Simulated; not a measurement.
Records of electronic-structure calculations.

**Tc of TaSnPd in the AlB2 type from its phonons**

Symmetry: P-6m2, No. 187, hexagonal system. The conventional cell has a = 4.594 Å, b = 4.594 Å, c = 2.992 Å, α = 90.00°, β = 90.00°, γ = 120.00°. Nearest to Ta lie 2 Ta at 2.99 Å and 6 Sn at 3.04 Å and 6 Pd at 3.04 Å. Nearest to Sn lie 3 Pd at 2.65 Å and 2 Sn at 2.99 Å and 6 Ta at 3.04 Å. Pd has 3 Sn at 2.65 Å and 2 Pd at 2.99 Å and 6 Ta at 3.04 Å nearest. Farther neighbours are not listed.

```
method                                 : DFT PBE, scalar-relativistic, plane waves, PAW; PAW set soft_1
program                                : unnamed code
settings of one run                    : cutoff 420 eV, 6×6×9 k-mesh, Methfessel-Paxton occupations, smearing width 0.2 eV, 12×12×16 scattering mesh, 3×3×3 q-mesh, PAW set soft 1
cost                                   : 9 runs, 13 min in all on 4 threads of Intel Xeon 6975P-C (Granite Rapids), shared host (the runs of this entry)
notes                                  : The structure was built from a prototype and need not be the compound’s stable phase. The resistivity is not converged: the component that moves most changes by 12 % between the two finest meshes at 300 K. No spin–orbit coupling, which matters for Ta. The structure is a hand-built model. By the run’s own test λ is not converged in the fine mesh: it moves by 14 % between the two finest. The run’s transport test calls it not converged in the mesh; ρ(300 K) moves by 12 % in the component that moves most. The compound is a prototype filled by a generator; whether it can be made, and whether it orders so, was not tested. [rest of the remark cut]
meshes                                 : q 3×3×3, k 6×6×9, scattering 12×12×16
coupling constant λ                    : 0.929
log mean phonon energy ħω_log          : 9.25 meV
Allen–Dynes Tc at μ* = 0.1             : 7.02 K
Allen–Dynes Tc at μ* = 0.13            : 5.88 K
anisotropic Eliashberg Tc at μ* = 0.1  : 6.96 K
anisotropic Eliashberg Tc at μ* = 0.13 : 5.79 K
```

In the last run (PBE, q 3×3×3, k 6×6×9, scattering 12×12×16), with λ = 0.93 and ħω_log = 9.25 meV, Tc at μ* = 0.13 is 5.6 K by McMillan's formula, 5.9 K by Allen and Dynes's and 5.8 K by the anisotropic Eliashberg equations. Raising μ* from 0.10 to 0.16 lowers the Allen–Dynes value from 7.0 to 4.8 K.

[Logs are printed without paths, hosts, clocks, repeated set-up lines and the standing remarks that a program may print on its own settings, such as how far it seeks lower states.]

[Hosts, paths, dates, database ids (printed as entryN), source tags and the programs' standing remarks are cut or masked in the printed files.]
